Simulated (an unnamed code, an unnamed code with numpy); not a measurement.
# GaAs: Seebeck coefficient, 600 K against p-type doping, fitted and tested on a withheld row

System: GaAs, 1 As and 1 Ga in the cell, space group F-43m. Cell as run: a = 4.006, b = 4.006, c = 4.006 Å, angles 60.0, 60.0, 60.0°, 2 atoms. From the study “GaAs: band edges, effective masses and transport”.

Method: DFT r2SCAN, scalar-relativistic, plane waves, PAW; PAW set soft_1 (unnamed code). Settings shared by all rows: cutoff 500 eV. The valence top is 3-fold degenerate, so holes have several branches whose masses depend on direction. Spin–orbit coupling, left out here, would split a branch off, which lowers the hole density of states and the p-type Seebeck coefficient. Semilocal functionals usually give gaps that are too small, and light masses that are too light along with them. Spin–orbit coupling is left out, which can shift and split bands of the heavier elements.

Boltzmann transport in rigid bands with a constant relaxation time, without phonon drag. Mean of the diagonal.

Computed values, one withheld:

```
p-type doping (cm⁻³)  Seebeck coefficient, 600 K (μV/K)
            1.000e17                              815.6
            1.000e18                              618.0
            3.000e18                              523.5
            1.000e19                                  ?
            3.000e19                              326.2
            1.000e20                              225.2
            3.000e20                              138.8
            1.000e21                               71.1
```

**Question.** What Seebeck coefficient, 600 K should the row at p-type doping = 1.000e19 cm⁻³ hold? Fit a suitable law to the other rows.

**Law.** For a non-degenerate semiconductor the Seebeck coefficient moves by (k/e) ln 10 = 198 μV/K for each decade of carriers, a straight line in log10 n. Only rows with |S| over 200 μV/K (a picked bound, near the onset of degeneracy) and past any maximum of |S| are used. In symbols, S = c0 + c1 log10 n, with Seebeck coefficient, 600 K in μV/K.

**Fit.** Least squares on 5 rows: the means are 18.5908 for log10 n and 501.7 for the value; the sums about the means are Sxx = 5.66383 and Sxy = -1115.71. So c1 = Sxy/Sxx = -196.989 and c0 = 501.7 − c1 × 18.5908 = 4163.89.

```
p-type doping (cm⁻³)  log10 n  computed     fit  computed − fit
            1.000e17       17     815.6  815.08            0.52
            1.000e18       18     618.0  618.09           -0.09
            3.000e18   18.477     523.5  524.12           -0.62
            3.000e19   19.477     326.2  327.14           -0.94
            1.000e20       20     225.2  224.11            1.09
```

The slope is -197 μV/K a decade, 99 % of the non-degenerate 198.

**Prediction.** At p-type doping = 1.000e19 cm⁻³, log10 n = 19, so the law predicts 421.10 μV/K. The computed value is 420.0 μV/K, 1.10 below the prediction (0.3 % of it). The row lies between fitted rows, so this is an interpolation. The miss is 1.5 times the rms residual of the fit, 0.74.

Measured cost of this study's runs, whether or not they are used above (unnamed code, r2SCAN, GaAs, 2 atoms, cutoff 500 eV), all on 8 threads of Intel Xeon at 2.70GHz, shared host:

| run | k-mesh | dense mesh | runs | wall time |
| --- | --- | --- | --- | --- |
| SCF | 6×6×6 | – | 1 | 1.3 s |
| cell relaxation | 8×8×8 | – | 2 | 3.1 to 6.7 s each |
| SCF, dense-mesh levels and bands, from a saved state | 8×8×8 | 18×18×18 | 1 | 4.3 s |
| SCF and states at listed k-points, from a saved state | 8×8×8 | – | 3 | 2 to 3.7 s each |

Each time is that of one step. Some steps read the files of earlier runs, which need not all be listed here.

[Launcher and loader lines and one remark on files are left out of these logs.]

[Logs are printed without paths, hosts, clocks, repeated set-up lines and the standing remarks that a program may print on its own settings, such as how far it seeks lower states.]

[Hosts, paths, dates, database ids (printed as entryN), source tags and the programs' standing remarks are cut or masked in the printed files.]
